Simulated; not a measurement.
**Cl on Al(110): change of the work function**

How does Cl on the top site change the work function of Al(110) as the layer fills?

Calculated with an electronic-structure code; plane-wave DFT, PBE, built-in PAW, in the first sound run; inputs show where later runs differ.

## 1. The structure

The cell holds 5 atoms: 5 Al. Its edges and angles: a = 4.050 Å, b = 2.864 Å, c = 23.728 Å, α = 90.0°, β = 90.0°, γ = 90.0°. Vacuum lies along c.

As a file:

```cif
data_structure
_symmetry_space_group_name_H-M 'P 1'
_symmetry_Int_Tables_number 1
_cell_length_a 4.0500
_cell_length_b 2.8638
_cell_length_c 23.7276
_cell_angle_alpha 90.000
_cell_angle_beta 90.000
_cell_angle_gamma 90.000
_cell_volume 275.20
loop_
_atom_site_label
_atom_site_type_symbol
_atom_site_fract_x
_atom_site_fract_y
_atom_site_fract_z
_atom_site_occupancy
Al1 Al 0.00000 0.00000 0.37931 1
Al2 Al 0.50000 0.50000 0.43965 1
Al3 Al 0.00000 0.00000 0.50000 1
Al4 Al 0.50000 0.50000 0.56035 1
Al5 Al 0.00000 0.00000 0.62069 1
```

## 2. The clean slab

The bare slab comes first, as the zero from which every change is counted. The two lowest layers are held at bulk places and the upper ones relax. The dipole correction removes the false field that a one-sided slab makes across the periodic vacuum, so each face gets a flat vacuum level of its own.

input.yaml reads:

```yaml
crystal:
  lattice:
    - [4.05, 0.0, 0.0]
    - [0.0, 2.8637824638, 0.0]
    - [0.0, 0.0, 23.7275649276]
  atoms:
    - { symbol: Al, position: [0.0, 0.0, 0.3793056737] }
    - { symbol: Al, position: [0.5, 0.5, 0.4396528368] }
    - { symbol: Al, position: [0.0, 0.0, 0.5] }
    - { symbol: Al, position: [0.5, 0.5, 0.5603471632] }
    - { symbol: Al, position: [0.0, 0.0, 0.6206943263] }
kpoints:
  mp_grid: { grid: [8, 10, 1] }
hamiltonian:
  xc: pbe
scf:
  occupations: { method: fermi_dirac, width: 0.1 }
  convergence: { dr2_threshold: 1.0e-08 }
efield:
  axis: 3
  dipole_correction: true
  ramp_position: 0.97
  ramp_width: 0.06
relax:
  f_tol: 0.02
  max_steps: 60
  constraints: [{ sites: [0, 1] }]
output:
  write_potential: true
  write_density: true
  volumetric_format: npy
```

Started as:

```sh
$ dft run input.yaml --threads 4 --pin off --max-ram 6144MiB --backend cpu --events-out ev --progress --plain --runs-dir out
```

Numbers of over 12 decimals in the logs are rounded to 6 here.

What it wrote:

```text
Engine: dft, x86_64-unknown-linux-gnu
Pseudopotentials: kind: paw
Pseudopotential: Al, paw, valence charge 3, recommended cutoff 420 eV (normal), Al.paw
Functional definition: PBE
  parameter kappa = 0.804
  parameter beta = 0.066725
  exchange = pbe_x(kappa = kappa, mu = beta*pi^2/3)
  correlation = pbe_c(beta = beta)
Crystal: 5 atoms, lattice volume = 275.200 Å³
Basis set: ecut = 420 eV, 5383 PW (Γ), exchange–correlation on 60×40×320 points (8 copies of the dense FFT grid, shifted against one another)
Bands: 13, of which v1, the nominal top of the filled ones, is band 8 counted from 1 (7 counted from 0)
Symmetry: 4 space group operations
k-points: 30 of 80
Non-local potential: Al, projectors of the file, l = 0: 2, l = 1: 2, l = 2: 1
PAW form: soft (Blöchl's): semilocal exchange-correlation on the pseudo side does not see the compensation charge
PAW one-centre angular grid: Al, 110 points (default); XC on 64 Gauss nodes
Initial density: superposition of atomic densities (neutral atoms: chi_scale 0, normalization atom), corrected by the library's trained network
Initial wavefunctions: pseudopotential atomic-orbital guess
Functional: x = pbe(κ = 0.804, μ = 0.219515), c = pbe(β = 0.066725)
SCF iter   1: F=—  HF=-2686.120360 eV  |F-HF|=—  |Δ(HF+E_count)|=         —  Δρ=1.03e-3  dr2=5.06e-3  ethr=1.77e-3  p=0.000 e·Å  D=2.69e-14 V/Å  ΔV_dip=-0.00 eV  dr2_dipole=8.82e-11  V_vac-E_F(+/−)=3.92/3.92 eV  ⟨swp⟩=8.9  Hψ=3210  notcnv=0
efield: sawtooth ramp at fractional position 0.9700 (set: `efield.ramp_position`, or a place that a band, a saddle search or an elastic batch's reference lends), width 0.0600; the density the first Hamiltonian is built on has a dipole p = 0.000 e·Å; the dipole correction subtracts the counter field D = 2.69e-14 V/Å, which shifts the + side's vacuum level by -0.00 eV against the − side's; the planar-averaged density in the ramp window peaks in size at 5.3e-6 e/Å³
preconditioner: auto → LDOS  [metal: Δε(μ)=0.036 eV  Ē_g=6.210 eV  σ=0.100 eV  W_gap=0.09  n_scr=22 (ndim 8)  ℏωp=8.7 eV  f_vac=0.557  D(μ)=2.53/eV (n_scr^D=8)  β→1.0]
SCF iter   2: F=—  HF=-2686.120757 eV  |F-HF|=—  |Δ(HF+E_count)|=   3.97e-4  Δρ=2.65e-4  dr2=3.50e-4  ethr=3.37e-5  p=0.000 e·Å  D=1.17e-5 V/Å  ΔV_dip=-0.00 eV  dr2_dipole=5.43e-12  V_vac-E_F(+/−)=3.98/3.98 eV  ⟨swp⟩=2.4  Hψ=909  notcnv=0
SCF iter   3: F=—  HF=-2686.120884 eV  |F-HF|=—  |Δ(HF+E_count)|=   1.27e-4  Δρ=7.90e-5  dr2=3.11e-5  ethr=2.34e-6  p=0.000 e·Å  D=4.49e-6 V/Å  ΔV_dip=-0.00 eV  dr2_dipole=2.92e-11  V_vac-E_F(+/−)=3.99/3.99 eV  ⟨swp⟩=2.5  Hψ=681  notcnv=0
SCF iter   4: F=—  HF=-2686.120981 eV  |F-HF|=—  |Δ(HF+E_count)|=   9.70e-5  Δρ=2.01e-5  dr2=1.89e-6  ethr=2.07e-7  p=0.000 e·Å  D=7.18e-7 V/Å  ΔV_dip=-0.00 eV  dr2_dipole=1.00e-11  V_vac-E_F(+/−)=3.98/3.98 eV  ⟨swp⟩=2.6  Hψ=662  notcnv=0
SCF iter   5: F=—  HF=-2686.120991 eV  |F-HF|=—  |Δ(HF+E_count)|=   1.02e-5  Δρ=5.24e-6  dr2=1.43e-7  ethr=1.26e-8  p=0.000 e·Å  D=1.86e-7 V/Å  ΔV_dip=-0.00 eV  dr2_dipole=4.82e-13  V_vac-E_F(+/−)=3.99/3.99 eV  ⟨swp⟩=2.6  Hψ=642  notcnv=0
SCF iter   6: F=-2686.120991 eV  HF=-2686.120991 eV  |F-HF|=1.02e-8  |Δ(HF+E_count)|=   2.37e-7  Δρ=9.00e-7  dr2=5.63e-9  ethr=6.67e-11  p=-0.000 e·Å  D=-3.48e-8 V/Å  ΔV_dip=0.00 eV  dr2_dipole=1.25e-13  V_vac-E_F(+/−)=3.99/3.99 eV  ⟨swp⟩=7.9  Hψ=2834  notcnv=0
SCF 1 converged in 6 iterations: F = -2686.120991 eV  dr2 = 5.63e-9
  greatest PAW one-centre occupation: 0.484 electrons in one spin orbital (limit 2), on the Al atom at site 0 (counted from 0), in its partial waves of l = 0
relax step   1: F+E_penalty+E_count = -2686.12099146 eV  Δ(F+E_penalty+E_count) = +0.000e0 eV  max|allowed force component| = 2.224e-1 eV/Å  Δτ_max = 0.0000 Å  (6 SCF iters, accepted)
Initial density: handed on by an earlier stage of this run
Initial wavefunctions: those handed on with the density
iter 1 solved again at ethr=5.03e-5 eV; its pass at ethr=3.10e-3 eV (dr2=7.55e-3 eV) is discarded
SCF iter   1: F=—  HF=-2686.134088 eV  |F-HF|=—  |Δ(HF+E_count)|=         —  Δρ=1.00e-3  dr2=9.92e-3  ethr=5.03e-5  p=-0.000 e·Å  D=-3.73e-8 V/Å  ΔV_dip=0.00 eV  dr2_dipole=5.54e-5  V_vac-E_F(+/−)=4.01/4.01 eV  ⟨swp⟩=2.4  Hψ=2332  notcnv=0
efield: sawtooth ramp at fractional position 0.9700 (set: `efield.ramp_position`, or a place that a band, a saddle search or an elastic batch's reference lends), width 0.0600; the density the first Hamiltonian is built on has a dipole p = -0.000 e·Å; the dipole correction subtracts the counter field D = -3.73e-8 V/Å, which shifts the + side's vacuum level by +0.00 eV against the − side's; the planar-averaged density in the ramp window peaks in size at 6.0e-8 e/Å³
eigensolver tolerance schedule calibrated: the retry pair's looser diagonalisation under-reported the residual by θ = 0.24 (0.13/decade); ethr = c·dr2/N_el runs at the constant in force after the calibration composes with the one it found (an armed cap, an earlier calibration), c = 5.6e-2
preconditioner: auto → LDOS  [metal: Δε(μ)=0.046 eV  Ē_g=6.256 eV  σ=0.100 eV  W_gap=0.11  n_scr=22 (ndim 8)  ℏωp=8.7 eV  f_vac=0.561  D(μ)=2.44/eV (n_scr^D=8)  β→1.0]
SCF iter   2: F=—  HF=-2686.132290 eV  |F-HF|=—  |Δ(HF+E_count)|=   1.80e-3  Δρ=4.77e-4  dr2=1.52e-3  ethr=3.70e-5  p=0.001 e·Å  D=8.03e-4 V/Å  ΔV_dip=-0.02 eV  dr2_dipole=6.26e-6  V_vac-E_F(+/−)=3.97/3.99 eV  ⟨swp⟩=2.3  Hψ=659  notcnv=0
SCF iter   3: F=—  HF=-2686.132244 eV  |F-HF|=—  |Δ(HF+E_count)|=   4.57e-5  Δρ=9.00e-5  dr2=6.88e-5  ethr=5.68e-6  p=-0.000 e·Å  D=-2.07e-4 V/Å  ΔV_dip=0.00 eV  dr2_dipole=1.23e-6  V_vac-E_F(+/−)=4.00/3.99 eV  ⟨swp⟩=2.1  Hψ=647  notcnv=0
SCF iter   4: F=—  HF=-2686.132350 eV  |F-HF|=—  |Δ(HF+E_count)|=   1.06e-4  Δρ=1.97e-5  dr2=2.41e-6  ethr=2.57e-7  p=-0.000 e·Å  D=-1.62e-4 V/Å  ΔV_dip=0.00 eV  dr2_dipole=2.43e-7  V_vac-E_F(+/−)=4.00/3.99 eV  ⟨swp⟩=2.3  Hψ=665  notcnv=0
SCF iter   5: F=—  HF=-2686.132359 eV  |F-HF|=—  |Δ(HF+E_count)|=   8.92e-6  Δρ=4.74e-6  dr2=1.37e-7  ethr=8.97e-9  p=-0.000 e·Å  D=-2.08e-4 V/Å  ΔV_dip=0.00 eV  dr2_dipole=7.17e-9  V_vac-E_F(+/−)=4.00/3.99 eV  ⟨swp⟩=2.7  Hψ=690  notcnv=0
SCF iter   6: F=—  HF=-2686.132359 eV  |F-HF|=—  |Δ(HF+E_count)|=   8.37e-8  Δρ=1.46e-6  dr2=1.42e-8  ethr=3.73e-11  p=-0.000 e·Å  D=-2.13e-4 V/Å  ΔV_dip=0.01 eV  dr2_dipole=2.68e-10  V_vac-E_F(+/−)=4.00/3.99 eV  ⟨swp⟩=10.1  Hψ=2720  notcnv=0
SCF iter   7: F=-2686.132359 eV  HF=-2686.132359 eV  |F-HF|=2.96e-9  |Δ(HF+E_count)|=   3.92e-8  Δρ=2.75e-7  dr2=2.84e-10  ethr=3.73e-11  p=-0.000 e·Å  D=-2.15e-4 V/Å  ΔV_dip=0.01 eV  dr2_dipole=1.18e-11  V_vac-E_F(+/−)=4.00/3.99 eV  ⟨swp⟩=9.1  Hψ=2400  notcnv=0
SCF 2 converged in 7 iterations: F = -2686.132359 eV  dr2 = 2.84e-10
relax step   2: F+E_penalty+E_count = -2686.13235942 eV  Δ(F+E_penalty+E_count) = -1.137e-2 eV  max|allowed force component| = 5.198e-2 eV/Å  Δτ_max = 0.0966 Å  (7 SCF iters, accepted)
SCF iter   1: F=—  HF=-2686.132749 eV  |F-HF|=—  |Δ(HF+E_count)|=         —  Δρ=2.18e-4  dr2=6.63e-4  ethr=1.63e-5  p=-0.000 e·Å  D=-2.15e-4 V/Å  ΔV_dip=0.01 eV  dr2_dipole=6.07e-6  V_vac-E_F(+/−)=4.00/3.99 eV  ⟨swp⟩=2.0  Hψ=1260  notcnv=0
efield: sawtooth ramp at fractional position 0.9700 (set: `efield.ramp_position`, or a place that a band, a saddle search or an elastic batch's reference lends), width 0.0600; the density the first Hamiltonian is built on has a dipole p = -0.000 e·Å; the dipole correction subtracts the counter field D = -2.15e-4 V/Å, which shifts the + side's vacuum level by +0.01 eV against the − side's; the planar-averaged density in the ramp window peaks in size at 4.4e-8 e/Å³
preconditioner: auto → LDOS  [metal: Δε(μ)=0.042 eV  Ē_g=6.244 eV  σ=0.100 eV  W_gap=0.11  n_scr=22 (ndim 8)  ℏωp=8.7 eV  f_vac=0.559  D(μ)=2.43/eV (n_scr^D=8)  β→1.0]
SCF iter   2: F=—  HF=-2686.132604 eV  |F-HF|=—  |Δ(HF+E_count)|=   1.45e-4  Δρ=1.00e-4  dr2=6.41e-5  ethr=4.42e-6  p=-0.000 e·Å  D=-2.57e-4 V/Å  ΔV_dip=0.01 eV  dr2_dipole=5.03e-7  V_vac-E_F(+/−)=4.00/3.99 eV  ⟨swp⟩=2.6  Hψ=824  notcnv=0
SCF iter   3: F=—  HF=-2686.132730 eV  |F-HF|=—  |Δ(HF+E_count)|=   1.26e-4  Δρ=2.11e-5  dr2=5.35e-6  ethr=4.27e-7  p=-0.000 e·Å  D=-1.19e-4 V/Å  ΔV_dip=0.00 eV  dr2_dipole=4.51e-7  V_vac-E_F(+/−)=4.00/3.99 eV  ⟨swp⟩=2.4  Hψ=618  notcnv=0
SCF iter   4: F=—  HF=-2686.132737 eV  |F-HF|=—  |Δ(HF+E_count)|=   7.71e-6  Δρ=4.92e-6  dr2=2.79e-7  ethr=3.57e-8  p=-0.000 e·Å  D=-1.40e-4 V/Å  ΔV_dip=0.00 eV  dr2_dipole=3.34e-9  V_vac-E_F(+/−)=4.00/3.99 eV  ⟨swp⟩=2.3  Hψ=637  notcnv=0
SCF iter   5: F=-2686.132738 eV  HF=-2686.132738 eV  |F-HF|=1.76e-8  |Δ(HF+E_count)|=   7.77e-8  Δρ=1.23e-6  dr2=6.59e-9  ethr=6.67e-11  p=-0.000 e·Å  D=-1.19e-4 V/Å  ΔV_dip=0.00 eV  dr2_dipole=7.54e-12  V_vac-E_F(+/−)=3.99/3.99 eV  ⟨swp⟩=8.2  Hψ=2887  notcnv=0
SCF 3 converged in 5 iterations: F = -2686.132738 eV  dr2 = 6.59e-9
relax step   3: F+E_penalty+E_count = -2686.13273755 eV  Δ(F+E_penalty+E_count) = -3.781e-4 eV  max|allowed force component| = 1.131e-2 eV/Å  Δτ_max = 0.0135 Å  (5 SCF iters, accepted)
NSCF: frozen V_eff on 30 k-points
the band table was solved once a step of the walk had ended and its energy, with any forces and stress, was formed, with the checks that follow a solve (3651 applications of the Hamiltonian). They found nothing against the state; the energy, forces and stress were not computed again (output.eigenvalues in the input reference)
WARN: The output density's exchange-correlation potential varies sharply where the density is thin. Do not read a vacuum level from v_tot or v_xc, or from such a field of the output density. On a cell that repeats whose density bears no net charge and no dipole along the vacuum's axis use v_es (v_loc + v_h of the components); under efield.dipole_correction with no amplitude use v_es + v_field, which holds any externa [...]
SCF converged after 5 iterations
Free energy (F): -2686.132738 eV
Harris-Foulkes:  -2686.132738 eV  (|F-HF|=1.76e-8)
Internal energy: -2686.055265 eV  (E = F + TS)
E sigma→0 (E₀):  -2686.094001 eV
Entropy (-TS):   -0.077473 eV (-15.495 meV/atom)
Fermi energy:    -0.324241 eV
Dipole field:    D = -0.000116 V/Å  (p = -0.000176 e·Å, saw-weighted, corrected)
Work function:   Φ+ = 3.9949 eV   Φ− = 3.9922 eV
Levels:          The Fermi level and band energies are counted from a zero that moves with the ramp; work functions are not
--- Per-component energies (eV) ---
  E_band       = -67.037371
  E_kinetic    = 106.992727
  E_local      = -3316.049876  (includes V_loc(G=0)·N_el)
  E_nonlocal   = 52.541009
  E_hartree    = 1623.450361
  E_xc         = -194.584552
  E_vxc        = -139.262450  (∫ρ·V_xc dr)
  E_paw        = -2336.476095  (= ΣΔE_a)
  E_vpaw       = -18.159634  (= ΣTr[D̂ρ^β])
  E_aug_tail   = -0.000011  (compensation charges beyond the density's cutoff)
  E_efield     = 0.000000  (sawtooth field / dipole correction)
  E_vefield    = -0.000037  (∫n·V_field dr)
  E_ewald      = 1378.071171
  E_smearing   = -0.077473  (= −TS)
  E_closure    = 0.000000  (closes the sum)
  Σ components = -2686.132738   (vs F -2686.132738, Δ=0.00e0)
--- Forces (eV/Å), atoms counted from 1 ---
  atom   1  Al     0.00000000     0.00000000     0.17191760
  atom   2  Al     0.00000000     0.00000000    -0.17258222
  atom   3  Al     0.00000000     0.00000000     0.01131099
  atom   4  Al     0.00000000     0.00000000    -0.00776657
  atom   5  Al     0.00000000     0.00000000    -0.00286359
  max |Σ_I F_I| component: 1.62e-5 eV/Å
--- Band table (eV; the first three rows and the last of 30) ---
  k-point 0: bands = [... 4 lower, -2.8147, -1.4319, -1.2153, -1.0817, 0.3482, 1.3723, 1.7080, 3.0230, ... 1 higher]
  k-point 1: bands = [... 4 lower, -2.6498, -1.2646, -1.0505, -0.9199, 0.5134, 1.5375, 1.8516, 2.8769, ... 1 higher]
  k-point 2: bands = [... 4 lower, -2.1548, -0.8722, -0.5560, -0.4821, 0.4493, 0.9403, 1.7353, 2.0325, ... 1 higher]
  k-point 29: bands = [... 4 lower, -3.0322, -3.0114, -2.8411, -1.7330, -1.0960, -0.0187, 0.3412, 0.5050, ... 1 higher]
--- Relaxed structure (3 steps of the walk, 3 accepted, 0 SCFs on fresh bases) ---
  F+E_penalty+E_count = -2686.13273755 eV   max|allowed force component| = 1.131e-2 eV/Å
  atoms:
    - { symbol: Al, position: [0.0, 0.0, 0.3793056737] }
    - { symbol: Al, position: [0.5, 0.5, 0.4396528368] }
    - { symbol: Al, position: [0.0, 0.0, 0.498766] }
    - { symbol: Al, position: [0.5, 0.5, 0.560974] }
    - { symbol: Al, position: [0.0, 0.0, 0.616776] }
```

Run time: 5 s. Hardware: 4 threads of Intel Xeon Platinum 8488C (Sapphire Rapids), shared host; peak memory 0.57 GiB.

Relaxation path:

```csv
step,energy less that of the first step (eV),largest force component (eV/Å)
1,0.0000,0.2224
2,-0.0114,0.0520
3,-0.0117,0.0113
```

Forces are held to the 4 operations that the run works with; a distortion that breaks them can't arise in this run.

The atoms that moved most (Å):

```csv
atom,dx,dy,dz,length
Al5,0.000,0.000,-0.093,0.093
Al3,0.000,0.000,-0.029,0.029
Al4,0.000,0.000,0.015,0.015
```

The relaxed structure:

```xyz
5
Lattice="4.0500 0.0000 0.0000 0.0000 2.8638 0.0000 0.0000 0.0000 23.7276" Properties=species:S:1:pos:R:3
Al    0.0000    0.0000    9.0000
Al    2.0250    1.4319   10.4319
Al    0.0000    0.0000   11.8345
Al    2.0250    1.4319   13.3105
Al    0.0000    0.0000   14.6346
```

This step gave:

| Quantity | Value |
| --- | --- |
| energy at zero smearing | -2686.0940 eV |
| work function, upper face | 3.995 eV |
| dipole along the normal | -1.76e-4 e·Å |

Running mean over 1.432 Å of the planar mean; the ramp of the sawtooth is left out. Electron's electrostatic potential energy less the Fermi level against z:

```csv
z (Å),electron's electrostatic potential energy less the Fermi level (eV)
3,3.99
4,3.99
5,3.99
6,3.95
7,3.59
8,0.664
9,-3.65
10,-4.67
11,-4.82
12,-4.64
13,-4.67
14,-4.99
15,-2.40
16,2.24
17,3.82
18,3.98
19,3.99
20,3.99
```

The relaxation took 3 steps and lowered the energy by 0.012 eV; the largest force on the free atoms ends at 0.011 eV/Å.

The work function of the upper face is 3.99 eV.

[end of part 1 of 6]

[Logs are printed without paths, hosts, clocks, repeated set-up lines and the standing remarks that a program may print on its own settings, such as how far it seeks lower states.]

[Hosts, paths, dates, database ids (printed as entryN), source tags and the programs' standing remarks are cut or masked in the printed files.]

[Maps of the electrostatic potential energy from the program leave out the sawtooth potential of an applied field or a dipole correction, so their vacuum need not be flat; planar profiles and work functions include it.]
